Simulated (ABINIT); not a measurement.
# Calculated records

**Mg3SnS (Pm-3m): zone-centre phonons**

The structure is cubic, space group Pm-3m (No. 221). The conventional cell has a = 4.722 Å, b = 4.722 Å, c = 4.722 Å, α = 90.00°, β = 90.00°, γ = 90.00°. Nearest to Sn lie 12 Mg at 3.34 Å. S has 6 Mg at 2.36 Å nearest. Nearest to Mg lie 2 S at 2.36 Å. Farther neighbours and most contacts between anions are not listed.

```xyz
5
Lattice="4.7218 0.0000 0.0000 0.0000 4.7218 0.0000 0.0000 0.0000 4.7218" Properties=species:S:1:pos:R:3 pbc="T T T"
Sn    0.0000    0.0000    0.0000
S     2.3609    2.3609    2.3609
Mg    2.3609    2.3609    0.0000
Mg    2.3609    0.0000    2.3609
Mg    0.0000    2.3609    2.3609
```

```yaml
method: DFT LDA, scalar-relativistic, plane waves, HGH norm-conserving pseudopotentials
program: ABINIT 10.8.3
settings_of_one_run: cutoff 30 Ha, 6×6×6 k-mesh, nonlocal form Legendre, Gaussian occupations, smearing width 0.01 Ha, q point (0, 0, 0), tolvrs 1.00e-10
notes: The structure was built from a prototype and need not be the compound’s stable phase. The program’s warnings: Pseudopotential file pspxc: 1, not equal TO input ixc: 7 
. The HGH files keep few electrons and have no core correction, which is cheap but rough for Mg and Sn. In a metal the frequencies hang on the k mesh and the smearing, most of all near Kohn anomalies.
space_group_after_relaxation: Pm-3m
volume_per_atom: 21.1 Å³
highest_optical_zone_centre_mode_no_lo_to_term: 445.1 cm⁻¹
lowest_optical_zone_centre_mode: -117.7 cm⁻¹
imaginary_optical_modes_at_the_zone_centre_no_q_mesh_in_this_session: yes
```

At the LDA level the optical modes of Mg3SnS (Pm-3m) at the zone centre run from 118i to 445 cm⁻¹, so the structure is a saddle point, with 6 modes beyond 10i cm⁻¹ there. These are harmonic frequencies at zero temperature: anharmonic shifts and linewidths and thermal expansion are left out.

Wall times in the study that this comes from, which may hold more runs than are used here (ABINIT, LDA, Mg3SnS, 5 atoms), on shared hosts:

| run | k-mesh | cutoff | hardware | runs | wall time |
| --- | --- | --- | --- | --- | --- |
| single point | 4×4×4 | 30 Ha | 4 MPI ranks of Arm Neoverse V1 | 1 | 9.7 s |
| relax cell and atoms | 4×4×4 | 31 Ha | 4 MPI ranks of Arm Neoverse V1 | 2 | 12 to 94 s each |
| relax cell and atoms | 6×6×6 | 38 Ha | 4 MPI ranks of Arm Neoverse V1 | 1 | 65 s |
| single point | 6×6×6 | 30 Ha | 4 MPI ranks of Arm Neoverse V1 | 1 | 15 s |
| zone-centre linear response | 6×6×6 | 30 Ha | 4 MPI ranks of Arm Neoverse V1 | 1 | 1.9 min |
| zone-centre analysis | 6×6×6 | 30 Ha | 1 thread of Arm Neoverse V1 | 2 | 0.51 to 0.52 s each |

Each time is that of one step. Some steps read the files of earlier runs, which need not all be listed here.

[Host names and launcher messages were left out of these logs when they were recorded.]

[Logs are printed without paths, hosts, clocks, repeated set-up lines and the standing remarks that a program may print on its own settings, such as how far it seeks lower states.]

[Hosts, paths, dates, database ids (printed as entryN), source tags and the programs' standing remarks are cut or masked in the printed files.]
